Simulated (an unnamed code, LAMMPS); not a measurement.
# Glassy 71SiO2-29BaO (mol %) (65 atoms): cheaper and dearer calculations compared, part 4 of 5

One fixed geometry of glassy 71SiO2-29BaO (mol %) (65 atoms) is solved on a ladder of settings. A setting counts as converged where the r.m.s. difference of forces stays under 1 % of the r.m.s. force.

unnamed code; Kohn-Sham DFT, PBE, PAW (set soft_2), plane waves.

The cell: 17 Si, 7 Ba and 41 O. The quench rate of 100 K/ps is many orders above laboratory rates. The network of bonds at the start is that of the classical potential that made the cell. The Brillouin zone is sampled at Γ only, in a cell whose shortest periodic width is 10 Å. The levels lack spin–orbit coupling.

So far. Step 8 (Functional BLYP): Forces differ from the reference by 41 meV/Å r.m.s., 3.1 % of their size; the pressure by +1.6 GPa and the gap by +0.039 eV. Step 9 (Support functions medium): Forces differ from the reference by 0.79 meV/Å r.m.s., 0.059 % of their size, well within a tolerance of 1 %; the energy by -4.5 meV/atom. It took 1.7 min and 17 cycles; the reference's time can't be set against it, since the two runs asked for unlike analyses.

### 10. Functional PBE0

PBE0 mixes in a quarter of exact exchange at all ranges.

This step: Kohn-Sham DFT, PBE0, PAW (set soft_2), plane waves (unnamed code).

Contents of input.yaml:

```yaml
crystal:
  lattice:
    - [10.03371, 0.0, 0.0]
    - [0.0, 10.03371, 0.0]
    - [0.0, 0.0, 10.03371]
  atoms:
    [... the 65 atom lines of step 3 ...]
kpoints:
  mp_grid: { grid: [1, 1, 1] }
hamiltonian:
  xc: pbe0
scf:
  occupations: { method: fermi_dirac, width: 0.05 }
output:
  forces: true
  stress: true
  populations: true
  dos:
    method: { smearing: { sigma: 0.1 } }
    de: 0.1
    projected: { site_lists: { Ba: [Ba], O: [O], Si: [Si] } }
  eigenvalues: true
```

Started as:

```bash
$ dft run input.yaml --threads 4 --pin off --max-ram 8192MiB --backend cpu --events-out ev --progress --plain --runs-dir out
```

Numbers of over 12 decimals in the logs are rounded to 6 here.

What it wrote:

```text
Warning: output.stress: scf.convergence.dr2_threshold = 1e-7 eV (the SCF's general default) is looser than the 1.6e-9 eV advised for a printed stress (1e-10 eV for each atom of the cell: 65, of which 16 are counted). What an SCF threshold leaves in a stress goes as its square root, and in the free energy as the threshold itself, and one threshold admits the most on a small cell: [...]
Warning: output.stress: scf.exx.energy_threshold = 1e-6 eV is looser than the 1.6e-7 eV advised for a stress under a hybrid functional (1e-8 eV for each atom of the cell: 65, of which 16 are counted). Every SCF of the exchange loop can meet its threshold on dr2 while the loop round them stops early: [...]
[...]
Crystal: 65 atoms, lattice volume = 1010.147 Å³
Basis set: ecut = 420 eV, 19837 PW (Γ), exchange–correlation on 144×144×144 points (8 copies of the dense FFT grid, shifted against one another)
Bands: 257, of which v1, the nominal top of the filled ones, is band 192 counted from 1 (191 counted from 0)
Symmetry: 1 space group operations
[...]
k-points: 1
[...]
SCF iter   1: F=—  HF=-75795.011955 eV  |F-HF|=—  |Δ(HF+E_count)|=         —  Δρ=1.99e-3  dr2=4.02e-2  ethr=1.77e-3  ⟨swp⟩=18.0  Hψ=1960  notcnv=0  reapply=1
[...]
SCF iter   4: F=-75795.035813 eV  HF=-75795.035557 eV  |F-HF|=2.55e-4  |Δ(HF+E_count)|=   1.90e-3  Δρ=2.35e-4  dr2=3.43e-4  ethr=4.38e-7  ⟨swp⟩=20.0  Hψ=595  notcnv=1
SCF 1 stopped early in 4 iterations: F = -75795.035813 eV  dr2 = 3.43e-4
[...]
Frozen-core exchange: fock
SCF iter   1: F=—  HF=-75833.031212 eV  |F-HF|=—  |Δ(HF+E_count)|=         —  Δρ=6.29e-3  dr2=4.37e-1  ethr=8.92e-7  ⟨swp⟩=20.0  Hψ=1776  notcnv=8
[...]
SCF iter   6: F=—  HF=-75833.037112 eV  |F-HF|=—  |Δ(HF+E_count)|=   5.77e-4  Δρ=1.03e-4  dr2=1.03e-4  ethr=2.22e-8  ⟨swp⟩=6.0  Hψ=1238  notcnv=0  defer=5
SCF iter   7: F=-75833.037080 eV  HF=-75833.037084 eV  |F-HF|=3.56e-6  |Δ(HF+E_count)|=   2.86e-5  Δρ=3.25e-5  dr2=1.32e-5  ethr=2.22e-8  ⟨swp⟩=6.0  Hψ=579  notcnv=0  defer=1
SCF 2 stopped early in 7 iterations: F = -75833.037080 eV  dr2 = 1.32e-5
  Residual-converged pass: ⟨swp⟩=4.0  Hψ=816  notcnv=0  max |occ|·‖R‖ = 5.6e-6 eV (tolerance 6.7e-6 eV)  dr2=1.37e-5  dr2_onsite=5.26e-7  max |Δocc| = 0.0e0
hybrid outer 1: dexx = +1.854e-1 eV, tail = 2.28e-4 eV
Frozen-core exchange: fock
SCF iter   1: F=—  HF=-75833.035009 eV  |F-HF|=—  |Δ(HF+E_count)|=         —  Δρ=2.68e-5  dr2=4.24e-6  ethr=2.97e-7  ⟨swp⟩=20.0  Hψ=880  notcnv=4
[...]
SCF iter   5: F=-75833.035020 eV  HF=-75833.035020 eV  |F-HF|=7.09e-9  |Δ(HF+E_count)|=   4.63e-9  Δρ=1.15e-6  dr2=1.01e-8  ethr=1.68e-11  ⟨swp⟩=7.0  Hψ=664  notcnv=0  defer=11
SCF 3 converged in 5 iterations: F = -75833.035020 eV  dr2 = 1.01e-8
[...]
hybrid outer 2: dexx = +3.780e-6 eV, tail = 4.74e-8 eV, Δε = 1.37e-3 eV (about 2.48e-5 eV left of the loop's levels), ΔF = 4.17e-3 eV/Å (tail 2.81e-4)
hybrid SCF converged: 2 outer / 12 inner (+4 warm-up), last move |dexx| = 3.78e-6 eV, tail = 4.74e-8 eV
[...]
Free energy (F): -75833.035020 eV
Frozen-core exchange: fock
[...]
Internal energy: -75833.035020 eV  (E = F + TS)
E sigma→0 (E₀):  -75833.035020 eV
Fermi energy:    6.247080 eV
[...]
Σ components = -75833.035020   (vs F -75833.035020, Δ=1.46e-11)
--- Forces (eV/Å), atoms counted from 1 ---
  atom   1  Si     0.72683567     3.13458869     1.87233185
  atom   2  Si     1.12283940     0.42722855     5.08434909
  atom   3  Si     0.17282320    -0.15895902    -2.19784296
  atom   4  Si    -0.85473194     0.62715467     0.19240487
[...]
atom  65  O      0.54327159     1.00543940     0.55291138
  max |Σ_I F_I| component: 5.79e-5 eV/Å
--- Stress (GPa, compression-positive) ---
        1.861955       1.071953       1.050595
        1.071951       1.915532       0.254829
        1.050597       0.254828      -0.551538
  P = ⅓ Tr σ = 1.0753 GPa (10.753 kbar)
--- Band table (eV) ---
[...]
--- Löwdin populations: 65 sites ---
  site symbol       q [e]
     0     Si      2.1684
     1     Si      2.2416
     2     Si      2.1836
[...]
64      O      7.0566
  spilling = 0.013825 (of n_electrons = 384.000000)
```

It took 82 s on 4 threads of Intel Xeon 6975P-C (Granite Rapids), shared host; peak memory 2.5 GiB; 5 min of CPU time.

The program notes that the exchange threshold is loose for the stress and the SCF threshold is loose for the stress.

Forces differ from the reference by 211 meV/Å r.m.s., 16 % of their size; the pressure by -3.9 GPa and the gap by +2.3 eV. It took 82 s and 16 cycles; the reference's time can't be set against it, since the two runs asked for unlike analyses.

### 11. Norm-conserving potentials (1240 eV)

The potentials are swapped, which tests an error that a higher cutoff doesn't remove. Both sets freeze the same number of core electrons. Besides, the cutoff goes from 420 to 1240 eV.

This step: Kohn-Sham DFT, PBE, norm-conserving pseudopotentials, plane waves (unnamed code).

Changes to input.yaml since step 10:

```diff
@@ -10,3 +10,4 @@
 hamiltonian:
-  xc: pbe0
+  xc: pbe
+  pseudopotentials: { kind: nc }
 scf:
@@ -18,3 +19,3 @@
   dos:
-    method: { smearing: { sigma: 0.1 } }
+    method: { smearing: { sigma: 0.08 } }
     de: 0.1
```

What it wrote:

```text
[...]
Crystal: 65 atoms, lattice volume = 1010.147 Å³
Basis set: ecut = 1240 eV, 100137 PW (Γ), exchange–correlation on 240×240×240 points (8 copies of the dense FFT grid, shifted against one another)
Bands: 257, of which v1, the nominal top of the filled ones, is band 192 counted from 1 (191 counted from 0)
Symmetry: 1 space group operations
[...]
k-points: 1
[...]
SCF iter   1: F=—  HF=-26436.256692 eV  |F-HF|=—  |Δ(HF+E_count)|=         —  Δρ=8.67e-2  dr2=1.16e2  ethr=3.10e-3  ⟨swp⟩=16.0  Hψ=2242  notcnv=0  defer=53
[...]
SCF iter  12: F=—  HF=-26395.781685 eV  |F-HF|=—  |Δ(HF+E_count)|=   2.10e-6  Δρ=9.67e-6  dr2=7.79e-7  ethr=6.31e-10  ⟨swp⟩=2.0  Hψ=382  notcnv=0  defer=56
SCF iter  13: F=-26395.781685 eV  HF=-26395.781685 eV  |F-HF|=3.94e-8  |Δ(HF+E_count)|=   6.10e-9  Δρ=2.51e-6  dr2=6.51e-8  ethr=2.60e-11  ⟨swp⟩=41.0  Hψ=3412  notcnv=0
SCF 1 converged in 13 iterations: F = -26395.781685 eV  dr2 = 6.51e-8
SCF converged after 13 iterations
Free energy (F): -26395.781685 eV
[...]
Internal energy: -26395.781685 eV  (E = F + TS)
E sigma→0 (E₀):  -26395.781685 eV
Fermi energy:    6.666492 eV
[...]
Σ components = -26395.781685   (vs F -26395.781685, Δ=0.00e0)
--- Forces (eV/Å), atoms counted from 1 ---
  atom   1  Si     0.62656943     3.07428727     1.76654908
  atom   2  Si     0.87685534     0.28030887     5.05488489
  atom   3  Si     0.33319928    -0.04038005    -2.11405441
  atom   4  Si    -0.77220502     0.61165655     0.20943634
[...]
atom  65  O      1.09333969     1.01183699     0.91031407
  max |Σ_I F_I| component: 7.24e-5 eV/Å
--- Stress (GPa, compression-positive) ---
        5.758119       1.080885       1.036356
        1.080885       5.840050       0.203772
        1.036356       0.203772       3.523195
  P = ⅓ Tr σ = 5.0405 GPa (50.405 kbar)
--- Band table (eV) ---
[...]
--- Löwdin populations: 65 sites ---
  site symbol       q [e]
     0     Si      2.1859
     1     Si      2.2582
     2     Si      2.1981
[...]
64      O      7.0383
  spilling = 0.013573 (of n_electrons = 384.000000)
```

Run time: 31 s. Hardware: 4 threads; peak memory 3.8 GiB.

Forces differ from the reference by 16 meV/Å r.m.s., 1.2 % of their size; the pressure by +0.041 GPa. It took 31 s and 13 cycles; the reference's time can't be set against it, since the two runs asked for unlike analyses.

### 12. What each setting buys

Each row is set against the plane-wave reference (Kohn-Sham DFT, PBE, PAW (set soft_2), plane waves; r.m.s. force component 1.34 eV/Å). Energies are set beside the reference only for runs with its functional, potentials and electron count. The program adds a Pulay correction for the finite basis to its stress, so pressure follows the cutoff otherwise than in a code without one. Times are for 4 threads of Intel Xeon 6975P-C (Granite Rapids), shared host. The reference's time includes grids, which some other runs skip.

| run | Δ force, r.m.s. (meV/Å) | share of r.m.s. force (%) | Δ energy (meV/atom) | Δ pressure (GPa) | Δ gap (eV) | cycles | time | host memory (GiB) |
| --- | --- | --- | --- | --- | --- | --- | --- | --- |
| reference | - | - | - | - | - | 9 | 6.7 s | 1.2 |
| cutoff 300 eV | 21.7 | 1.62 | 300 | 0.0227 | -0.0303 | 10 | 3.8 s | 0.87 |
| charge -1 (smearing 0.025 eV, spin polarised) | 53.6 | 4.00 | - | - | - | 17 | 11 s | 1.7 |
| spin polarised § | 0.025 | 0.0018 | 0 | 0 | 0 | 15 | 8.4 s | 1.7 |
| cutoff 600 eV | 0.455 | 0.034 | -3.38 | 0 | 5.0e-4 | 9 | 9.1 s | 1.7 |
| functional BLYP | 40.9 | 3.06 | - | 1.63 | 0.0391 | 10 | 6 s | 1.2 |
| support functions medium | 0.792 | 0.0591 | -4.49 | 0.0023 | -7.0e-4 | 17 | 1.7 min | 2.6 |
| functional PBE0 | 211 | 15.8 | - | -3.92 | 2.31 | 16 | 82 s | 2.5 |
| norm-conserving potentials (1240 eV) | 15.7 | 1.17 | - | 0.041 | 0.0036 | 13 | 31 s | 3.8 |

§ No starting moments were typed, so this run doesn't test for magnetism.

### 13. The reference in detail

The comparisons rest on this run, so its electronic structure is set out here.

Neighbours are counted within 2.16 Å (O-Si), 3.62 Å (O-Ba).

Length of the force by element and coordination:

| element | coordination | atoms | mean length of the force (eV/Å) | spread | least | most |
| --- | --- | --- | --- | --- | --- | --- |
| Ba | all | 7 | 0.878 | 0.344 | 0.397 | 1.59 |
| Ba | 6 | 1 | 0.967 | 0 | 0.967 | 0.967 |
| Ba | 7 | 1 | 0.840 | 0 | 0.840 | 0.840 |
| Ba | 8 | 3 | 0.595 | 0.143 | 0.397 | 0.735 |
| Ba | 9 | 1 | 1.59 | 0 | 1.59 | 1.59 |
| Ba | 11 | 1 | 0.965 | 0 | 0.965 | 0.965 |
| O | all | 41 | 2.04 | 1.06 | 0.223 | 4.44 |
| O | 2 | 9 | 2.45 | 1.14 | 1.05 | 4.44 |
| O | 3 | 22 | 1.85 | 1.04 | 0.344 | 4.34 |
| O | 4 | 9 | 2.16 | 0.935 | 0.223 | 3.54 |
| O | 5 | 1 | 1.41 | 0 | 1.41 | 1.41 |
| Si | all | 17 | 2.47 | 1.17 | 1.01 | 5.13 |

Löwdin charges by element and coordination (they lack the spilled electrons, 0.084 e an atom on average):

| element | coordination | atoms | mean charge (e) | spread | least | most |
| --- | --- | --- | --- | --- | --- | --- |
| Ba | all | 7 | 1.84 | 0.013 | 1.81 | 1.85 |
| Ba | 6 | 1 | 1.83 | 0 | 1.83 | 1.83 |
| Ba | 7 | 1 | 1.81 | 0 | 1.81 | 1.81 |
| Ba | 8 | 3 | 1.84 | 0.0017 | 1.84 | 1.84 |
| Ba | 9 | 1 | 1.84 | 0 | 1.84 | 1.84 |
| Ba | 11 | 1 | 1.85 | 0 | 1.85 | 1.85 |
| O | all | 41 | -0.885 | 0.092 | -1.04 | -0.795 |
| O | 2 | 9 | -0.826 | 0.0558 | -0.983 | -0.801 |
| O | 3 | 22 | -0.871 | 0.0784 | -1.03 | -0.795 |
| O | 4 | 9 | -0.964 | 0.0883 | -1.04 | -0.833 |
| O | 5 | 1 | -1.03 | 0 | -1.03 | -1.03 |
| Si | all | 17 | 1.70 | 0.0537 | 1.60 | 1.78 |

States in the cell by windows of 1 eV, zero at the Fermi level; the larger projections on atomic orbitals stand beside the total:

| from (eV) | to (eV) | total | O p | Si p | Ba p |
| --- | --- | --- | --- | --- | --- |
| -14 | -13 | 20.0 | 0.6 | 0.1 | 19.0 |
| -13 | -12 | 20.0 | 2.4 | 0.2 | 16.4 |
| -12 | -11 | 5.8 | 3.7 | 0.3 | 0.3 |
| -11 | -10 | 11.5 | 8.0 | 1.1 | 0.1 |
| -10 | -9 | 10.2 | 7.4 | 1.5 | 0.1 |
| -9 | -8 | 22.0 | 16.9 | 4.2 | 0.1 |
| -8 | -7 | 4.2 | 3.3 | 0.7 | 0.0 |
| -7 | -6 | 31.8 | 26.5 | 2.6 | 0.1 |
| -6 | -5 | 41.0 | 35.9 | 2.1 | 0.3 |
| -5 | -4 | 42.5 | 38.9 | 1.3 | 0.3 |
| -4 | -3 | 38.0 | 35.3 | 0.8 | 0.2 |
| -3 | -2 | 30.8 | 28.9 | 0.7 | 0.2 |
| -2 | -1 | 5.9 | 5.5 | 0.2 | 0.0 |
| -1 | 1 | 0.0 | 0.0 | 0.0 | 0.0 |
| 1 | 2 | 2.0 | 0.0 | 0.0 | 0.0 |
| 2 | 3 | 8.6 | 0.3 | 0.5 | 0.0 |
| 3 | 4 | 23.1 | 0.9 | 2.4 | 0.0 |
| 4 | 5 | 31.2 | 1.6 | 4.2 | 0.0 |

Between -26 and -14 eV lie 86 more states.

The levels nearest the highest filled one (over half full), pooled over k-points and spins:

| level less the highest filled one (eV) | occupation |
| --- | --- |
| -0.523 | 2 |
| -0.499 | 2 |
| -0.465 | 2 |
| -0.141 | 2 |
| -0.0699 | 2 |
| 0 | 2 |
| 3.58 | 0 |
| 4.32 | 0 |
| 4.43 | 0 |
| 4.46 | 0 |
| 4.59 | 0 |
| 4.79 | 0 |

Electrostatic potential energy in the ac plane at fractional y = 0.717, with atoms of Si and Ba and O within 0.2 Å of it. With pseudopotentials it is smooth inside the atoms' cores, unlike the true potential.

Values in eV, 13 rows by 16 columns, each cell a mean:
```
 10  11  11   7  -3 -14 -32  -5  12  11  11  11  11  10   9   9
  7  10  11  11  11   5 -14   3  11  10  10   9   9   6   3   4
 -1   9   9   4  11  11  11  11  10   9   9   9   5  -9 -24 -21
 -9   8 -12 -33  -1   9  10  10   9  10   9   9   4 -21 -37 -34
  1  10   6  -3   4   6   4   5   4   4 -21 -15   7  -5 -20 -16
  9  11  11   9   7   7  -7 -10 -27 -20 -11  -3  10   7   5   6
 10  11  11  10  10  10   8  -1 -25 -19   4  10  10   9   8   9
  7  10  10  10   9   9   9   7  -8 -25   1  10   9   7   4   5
 -8   5   8   9   9   9   9   8 -11 -31  -2   9   7  -1 -18 -23
-24   1   8   9   9   5  -4  -4 -28 -26  -1   7   5 -10 -34 -38
-10   6   9  10   8 -16 -36 -17 -36 -34  -3   7   6  -2 -20 -25
  7   5 -17  -8  -9 -13  -5   5  -1   0   7   9   9   7   4   3
 10   5 -24 -17 -33 -34  -1   9  10  10  10  11  11  11  10   9
```
Columns run along a (10.0 Å; values clipped at the 3rd and 97th percentile), rows up along c (10.0 Å). Atoms in or near the plane, at fractional coordinates: Si at (0.55, 0.21), Ba at (0.94, 0.26), Ba at (0.92, 0.73), O at (0.20, 0.72), O at (0.40, 0.93), O at (0.16, 0.06), O at (0.58, 0.37), O at (0.39, 0.19).

Valence density in the ac plane at fractional y = 0.717, with atoms of Si and Ba and O within 0.2 Å of it. It is the smooth field of the valence electrons, not physical close to the nuclei.

Ten steps, logarithmic in the rise over the least value, from '_' (0.0 e/Å³) to '@' (6.5 e/Å³), each cell a mean:
```
____::--====----==**%%%%##++::______________....________
______........::==**@@@@%%**--..________________________
____________....--++##%%##++::__________________........
..______..........--==++==::..______________..::--====--
==::..::--====--::....::....________________::==++****++
++--::==**%%%%++--....______________........--++********
++--::++%%@@@@##==::......______..::----::::--****++++**
==::::==##%%%%**==::::::::::....--==****++----++********
--....::==++++==----==++++==----==**%%@@##==::--++++++==
..........::::::::--++####++==--++**%%%%##==::..::----::
..::::............--++****++==--==++****==::..______....
::----::..______..::--======------------::..__________..
--==--::..__________..::::----==++==::..____________..::
::----::..______________..::++####**==::____________..::
::::....________________..--**@@@@%%**::..______..::----
==--..__________________..--**%%@@%%++::..____::==++**++
**==::____________..::::::--++**##**==::____..--++******
**++::__________::==++++====--======::..____..==****==++
**==::....____..--**%%%%##++--..::--::..____..==****++**
++--::::::::::::==##@@@@%%**==::----::..____..::==++****
::::--==++++==--==**%%%%**==--------::..______..::--==--
..::==##@@%%**==--==++++--::::::::::....________........
__::++%%@@@@##++----==--::........__________....________
__..==**####**==--==++++==--..____________......________
```
Columns run along a (10.0 Å), rows up along c (10.0 Å). Atoms in or near the plane, at fractional coordinates: Si at (0.55, 0.21), Ba at (0.94, 0.26), Ba at (0.92, 0.73), O at (0.20, 0.72), O at (0.40, 0.93), O at (0.16, 0.06), O at (0.58, 0.37), O at (0.39, 0.19).

Mean Löwdin charges: Ba +1.84, O -0.89, Si +1.70 e (they miss 1.4 % of the electrons, so they add up to more than the cell's charge).

[end of part 4 of 5]

[Logs are printed without paths, hosts, clocks, repeated set-up lines and the standing remarks that a program may print on its own settings, such as how far it seeks lower states.]

[Hosts, paths, dates, database ids (printed as entryN), source tags and the programs' standing remarks are cut or masked in the printed files.]
